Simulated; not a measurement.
## linear Nb chain: one bond drawn out

How fast does the current decay across a gap in a linear Nb chain?

Method: DFT PBE, plane waves, PAW; relaxation of a chain's period, in the first sound run; inputs show where later runs differ.

Report form: the programs' logs are mostly left out.

**1. Starting point**

The cell holds 1 atom: 1 Nb. Its edges and angles: a = 7.500 Å, b = 7.500 Å, c = 3.050 Å, α = 90.0°, β = 90.0°, γ = 90.0°. Vacuum lies along a and b. The structure's axis is c.

**2. Relaxing the period**

Band widths follow the bond lengths, so the chain is relaxed first. The atoms and the third cell vector are free; the box across stays fixed as vacuum. Moments are seeded so that a magnetic state can form if it lies lower. A Fermi-Dirac smearing is set since the result may be a metal. The pressure printed is a third of the stress's trace over the whole box, vacuum included; only the stress along the axis is relaxed.

Contents of input.yaml:

```yaml
crystal:
  lattice:
    - [7.5, 0.0, 0.0]
    - [0.0, 7.5, 0.0]
    - [0.0, 0.0, 3.0504]
  atoms:
    - { symbol: Nb, position: [0.5, 0.5, 0.0], spin: 2.0 }
magnetization:
  spin_polarized: true
kpoints:
  mp_grid: { grid: [1, 1, 27] }
scf:
  occupations: { method: fermi_dirac, width: 0.05 }
hamiltonian:
  xc: pbe
relax:
  cell: { fix: [a, b, alpha, beta, gamma] }
  max_steps: 60
```

Launch:

```sh
$ dft run input.yaml --threads 4 --pin off --max-ram 8192MiB --backend cpu --events-out ev --progress --plain --runs-dir out
```

Wall time 11 s (4 threads of Arm Neoverse V2, shared host); peak memory 0.42 GiB.

The steps of the relaxation:

```
step  energy less that of the first step (eV)  largest force component (eV/Å)  pressure (GPa)  volume (Å³)
   1                                   0.0000                          0.0000           -0.94       171.58
   2                                  -0.0797                          0.0000           -0.63       164.86
   3                                  -0.3101                          0.0000           -2.12       156.49
   4                                  -0.6191                          0.0000           -2.06       148.13
   5                                  -0.8602                          0.0000           -1.48       139.76
   6                                  -0.9943                          0.0000           -0.48       131.40
   7                                  -0.9981                          0.0000           -0.32       130.04
   8                                  -0.9986                          0.0000           -0.26       129.36
  9*                                  -0.9983                          0.0000           -0.27       129.36
```

Relaxation steps marked * repeat the geometry before them on a plane-wave basis chosen anew for their cell, so energy and pressure can jump there.

```
cell as run  before  after   change
      c (Å)   3.050  2.300  -24.6 %
```

Final coordinates:

```xyz
1
Lattice="7.5000 0.0000 0.0000 0.0000 7.5000 0.0000 0.0000 0.0000 2.2998" Properties=species:S:1:pos:R:3
Nb    3.7500    3.7500    0.0000
```

Numbers from this step:

```
energy at zero smearing    : -4547.9342 eV
cell length along the wire : 2.300 Å
```

The cell's length comes to 2.300 Å with no moment. That is -25 % against the start, more than a small adjustment.

The cell shrank by 24.6 % in its periodic edges.

**3. The wire at its relaxed period**

This step: DFT PBE, plane waves, PAW; channels and complex bands of a perfect chain.

At the relaxed period the Bloch states of the perfect chain are found at each energy: those that move forward count the open channels, and those that decay describe how a disturbance dies away inside the wire itself. An energy step of 0.035 eV is under the 0.039 eV that the program asks for its thermal average at 300 K.

Contents of input.yaml:

```yaml
crystal:
  lattice:
    - [7.5, 0.0, 0.0]
    - [0.0, 7.5, 0.0]
    - [0.0, 0.0, 2.2997943939]
  atoms:
    - { symbol: Nb, position: [0.5, 0.5, 0.0] }
kpoints:
  mp_grid: { grid: [1, 1, 35] }
scf:
  occupations: { method: fermi_dirac, width: 0.05 }
hamiltonian:
  xc: pbe
output:
  transmission:
    e_range: [-2, 2]
    de: 0.035
    kmesh: [1, 1]
    reduced_basis: true
    leads: [[0, 0]]
```

The job ended after 8 s (4 threads; peak memory 0.44 GiB; 25 s of CPU time).

Numbers from this step:

```
energy at zero smearing                                  : -4547.9428 eV
channels at the energy nearest the Fermi level, one spin : 6
conductance of the lead as this run defines it           : 6.000 G₀
band gap                                                 : 0 eV
```

Table of open channels of the lead, one spin by energy, zero at the Fermi level:

```
energy (eV)  open channels of the lead, one spin
      -2.00                                    3
      -1.90                                    3
      -1.79                                    3
      -1.69                                    3
      -1.58                                    3
      -1.48                                    4
      -1.37                                    4
      -1.23                                    4
      -1.12                                    4
      -1.02                                    4
      -0.92                                    4
      -0.81                                    4
      -0.70                                    4
      -0.60                                    4
      -0.49                                    4
      -0.39                                    6
      -0.28                                    6
      -0.18                                    6
      -0.07                                    6
      -0.01                                    6
       0.07                                    6
       0.17                                    6
       0.28                                    6
       0.38                                    6
       0.48                                    6
       0.59                                    6
       0.69                                    6
       0.80                                    6
       0.91                                    6
       1.01                                    6
       1.11                                    6
       1.22                                    6
       1.36                                    6
       1.47                                    6
       1.57                                    6
       1.68                                    6
       1.78                                    6
       1.89                                    6
       1.99                                    6
```

The slowest values at each energy, most degenerate partners merged, listed up to 1.5 1/Å. Table of Im kz of the slowest decaying states by energy, zero at the Fermi level:

```
energy (eV)  decay 1 (Å⁻¹)  decay 2 (Å⁻¹)  decay 3 (Å⁻¹)  decay 4 (Å⁻¹)
     -2.000          0.377          0.749          0.765           1.16
     -1.790          0.287          0.699          0.716           1.14
     -1.615          0.181          0.654          0.672           1.12
     -1.405          0.595          0.613           1.09           1.20
     -1.195          0.528          0.548           1.06           1.18
     -0.985          0.449          0.472           1.04           1.16
     -0.810          0.369          0.396           1.01           1.14
     -0.600          0.238          0.276          0.982           1.11
     -0.390          0.952           1.09           1.24           1.39
     -0.215          0.926           1.06           1.22           1.37
     -0.005          0.894           1.04           1.19           1.35
      0.205          0.860           1.01           1.17           1.33
      0.415          0.824          0.981           1.14           1.31
      0.590          0.793          0.957           1.12           1.29
      0.800          0.753          0.927           1.09           1.27
      1.010           0.71          0.897           1.07           1.25
      1.185          0.671          0.870           1.04           1.23
      1.395          0.619          0.837           1.01           1.21
      1.605          0.559          0.803          0.985           1.19
      1.815          0.483          0.767          0.955           1.16
```

By hand: the program gives 8.2646 × 10^14 S/m² over the cell's cross-section of 56.25 Å² = 5.625 × 10^-19 m², so one cell conducts 4.649 × 10^-4 S. Divided by G0 = 2e²/h = 7.748 × 10^-5 S this is 6.00 G0, a resistance of 2.15 kΩ.

At the computed energy nearest the Fermi level there are 6 channels a spin, and the thermal average gives 6.00 G₀.

**4. Transmission, stretch of the bond -0.2 Å, k-mesh 1×1×5**

This step: DFT PBE, plane waves, PAW; transmission of a junction in a chain.

System of this step: linear Nb chain. The cell holds 12 atoms: 12 Nb. Its edges and angles: a = 7.500 Å, b = 7.500 Å, c = 27.398 Å, α = 90.0°, β = 90.0°, γ = 90.0°. Vacuum lies along a and b. The structure's axis is c.

The cell is now read as a scatterer between two semi-infinite leads, named by two sites one period apart. The scattering states in its self-consistent potential are matched to the leads' states at each energy. One point across is taken, as for a wire in vacuum.

Contents of input.yaml:

```yaml
crystal:
  lattice:
    - [7.5, 0.0, 0.0]
    - [0.0, 7.5, 0.0]
    - [0.0, 0.0, 27.3975327274]
  atoms:
    - { symbol: Nb, position: [0.5, 0.5, 0.0] }
    - { symbol: Nb, position: [0.5, 0.5, 0.083941661] }
    - { symbol: Nb, position: [0.5, 0.5, 0.167883321] }
    - { symbol: Nb, position: [0.5, 0.5, 0.251824982] }
    - { symbol: Nb, position: [0.5, 0.5, 0.335766642] }
    - { symbol: Nb, position: [0.5, 0.5, 0.419708303] }
    - { symbol: Nb, position: [0.5, 0.5, 0.496350036] }
    - { symbol: Nb, position: [0.5, 0.5, 0.580291697] }
    - { symbol: Nb, position: [0.5, 0.5, 0.664233358] }
    - { symbol: Nb, position: [0.5, 0.5, 0.748175018] }
    - { symbol: Nb, position: [0.5, 0.5, 0.832116679] }
    - { symbol: Nb, position: [0.5, 0.5, 0.916058339] }
kpoints:
  mp_grid: { grid: [1, 1, 5] }
scf:
  occupations: { method: fermi_dirac, width: 0.05 }
hamiltonian:
  xc: pbe
output:
  transmission:
    e_range: [-2, 2]
    de: 0.035
    kmesh: [1, 1]
    reduced_basis: true
    leads: [[11, 0]]
  dos: { projected: true, e_range: [-4, 3] }
  write_potential: true
  write_density: true
  volumetric_format: npy
```

Run time: 41 s. Hardware: 4 threads; peak memory 2.3 GiB; 2.5 min of CPU time.

This step gave:

```yaml
energy_at_zero_smearing: -54575.0022 eV
transmission_at_the_energy_nearest_the_fermi_level_one_spin: 5.734
step_of_the_lead_s_hamiltonian: 2 meV
conductance_of_the_junction: 5.730 G₀
```

The transmission, one spin by energy, zero at the Fermi level:

```
energy (eV)  transmission, one spin
     -2.000                    2.70
     -1.895                    2.73
     -1.790                    2.75
     -1.685                    2.74
     -1.615                    2.70
     -1.510                    1.85
     -1.405                    3.45
     -1.300                    3.56
     -1.195                    3.63
     -1.090                    3.67
     -0.985                    3.70
     -0.915                    3.72
     -0.810                    3.74
     -0.705                    3.75
     -0.600                    3.77
     -0.495                    3.78
     -0.390                    4.96
     -0.285                    5.51
     -0.215                    5.62
     -0.110                    5.71
     -0.005                    5.73
      0.100                    5.71
      0.205                    5.68
      0.310                    5.64
      0.415                    5.62
      0.485                    5.61
      0.590                    5.58
      0.695                    5.55
      0.800                    5.51
      0.905                    5.45
      1.010                    5.40
      1.115                    5.34
      1.185                    5.30
      1.290                    5.25
      1.395                    5.20
      1.500                    5.16
      1.605                    5.11
      1.710                    5.05
      1.815                    4.95
      1.885                    4.83
```

Table of open channels of the lead, one spin by energy, zero at the Fermi level:

```
energy (eV)  open channels of the lead, one spin
     -2.000                                    3
     -1.895                                    3
     -1.790                                    3
     -1.685                                    3
     -1.615                                    3
     -1.510                                    3
     -1.405                                    4
     -1.300                                    4
     -1.195                                    4
     -1.090                                    4
     -0.985                                    4
     -0.915                                    4
     -0.810                                    4
     -0.705                                    4
     -0.600                                    4
     -0.495                                    4
     -0.390                                    6
     -0.285                                    6
     -0.215                                    6
     -0.110                                    6
     -0.005                                    6
      0.100                                    6
      0.205                                    6
      0.310                                    6
      0.415                                    6
      0.485                                    6
      0.590                                    6
      0.695                                    6
      0.800                                    6
      0.905                                    6
      1.010                                    6
      1.115                                    6
      1.185                                    6
      1.290                                    6
      1.395                                    6
      1.500                                    6
      1.605                                    6
      1.710                                    6
      1.815                                    6
      1.885                                    6
```

Projected DOS an atom over height of the atomic layer and energy from the Fermi level. Layers: Nb Nb Nb Nb Nb Nb Nb Nb Nb Nb Nb Nb (hydrogen named only where alone); broadened by a Gaussian of 0.15 eV, since few k-points sample the long cell.

Ten even steps from '0' (0.00 states/eV) to '9' (3.24 states/eV), each cell a mean:
```
221221122122
463563365364
565564465565
556564465655
656574475656
777775577777
889886688988
999899998999
555566665555
333342243333
443443344344
554554455455
333433334333
322322223223
223321123322
345422224543
654334433456
332358853233
111224422111
000000000000
000000000000
000000000000
```
Columns: height of the atomic layer (Å) from 4.6e-9 to 25.1; rows upwards: energy from the Fermi level (eV) from -3.98 to 1.47.

By hand: the program gives 7.8929 × 10^14 S/m² over the cell's cross-section of 56.25 Å² = 5.625 × 10^-19 m², so one cell conducts 4.440 × 10^-4 S. Divided by G0 = 2e²/h = 7.748 × 10^-5 S this is 5.73 G0, a resistance of 2.25 kΩ.

The conductance is 5.73 G₀, with 6 channels a spin open in the lead. The lead's Hamiltonian steps by 2.0 meV, which the program lets pass, though it counts in the error estimate.

**5. The open system, stretch of the bond 0.3 Å, k-mesh 1×1×5**

The bond is now opened by 0.3 Å, the other bonds kept.

The cell differs from the one that the last finished run ended in (c 27.398 → 27.898 Å).

input.yaml, the sections that differ from step 4:

```yaml
crystal:
  lattice:
    - [7.5, 0.0, 0.0]
    - [0.0, 7.5, 0.0]
    - [0.0, 0.0, 27.8975327274]
  atoms:
    - { symbol: Nb, position: [0.5, 0.5, 0.0] }
    - { symbol: Nb, position: [0.5, 0.5, 0.082437197] }
    - { symbol: Nb, position: [0.5, 0.5, 0.164874393] }
    - { symbol: Nb, position: [0.5, 0.5, 0.24731159] }
    - { symbol: Nb, position: [0.5, 0.5, 0.329748787] }
    - { symbol: Nb, position: [0.5, 0.5, 0.412185984] }
    - { symbol: Nb, position: [0.5, 0.5, 0.50537682] }
    - { symbol: Nb, position: [0.5, 0.5, 0.587814016] }
    - { symbol: Nb, position: [0.5, 0.5, 0.670251213] }
    - { symbol: Nb, position: [0.5, 0.5, 0.75268841] }
    - { symbol: Nb, position: [0.5, 0.5, 0.835125607] }
    - { symbol: Nb, position: [0.5, 0.5, 0.917562803] }
# kpoints, scf, hamiltonian, output: as in step 4
```

The job ended after 42 s (4 threads; peak memory 2.3 GiB).

Numbers from this step:

```yaml
energy_at_zero_smearing: -54575.0567 eV
transmission_at_the_energy_nearest_the_fermi_level_one_spin: 5.412
step_of_the_lead_s_hamiltonian: 4.6 meV
conductance_of_the_junction: 5.401 G₀
```

Table of transmission, one spin by energy, zero at the Fermi level:

```
energy (eV)  transmission, one spin
     -2.000                    2.22
     -1.790                    2.40
     -1.615                    2.48
     -1.405                    2.92
     -1.195                    3.18
     -0.985                    3.32
     -0.810                    3.41
     -0.600                    3.48
     -0.390                    4.16
     -0.215                    5.15
     -0.005                    5.41
      0.205                    5.28
      0.415                    5.15
      0.590                    5.05
      0.800                    4.88
      1.010                    4.72
      1.185                    4.63
      1.395                    4.58
      1.605                    4.55
      1.815                    4.45
```

Projected DOS an atom over height of the atomic layer and energy from the Fermi level. Layers: Nb Nb Nb Nb Nb Nb Nb Nb Nb Nb Nb Nb (hydrogen named only where alone); broadened by a Gaussian of 0.15 eV, since few k-points sample the long cell.

Ten even steps from '0' (0.00 states/eV) to '9' (3.49 states/eV), each cell a mean:
```
111011110111
526335533625
546547745645
554636636455
565748847565
666659956666
887889988788
888988889888
444535535444
333234432333
434345543434
445444444544
243233332342
232133331232
321343343123
334543345433
455542245554
222211112222
111111111111
000000000000
000000000000
000000000000
```
Columns: height of the atomic layer (Å) from 4.6e-9 to 25.6 (not evenly spaced); rows upwards: energy from the Fermi level (eV) from -3.98 to 1.47.

The conductance is 5.40 G₀, with 6 channels a spin open in the lead. The conductance is 0.94 times that of the last run that gave one. The lead's Hamiltonian steps by 4.6 meV, which the program lets pass, though it counts in the error estimate.

(Part 1 of 3 ends here.)

[Logs are printed without paths, hosts, clocks, repeated set-up lines and the standing remarks that a program may print on its own settings, such as how far it seeks lower states.]

[Hosts, paths, dates, database ids (printed as entryN), source tags and the programs' standing remarks are cut or masked in the printed files.]
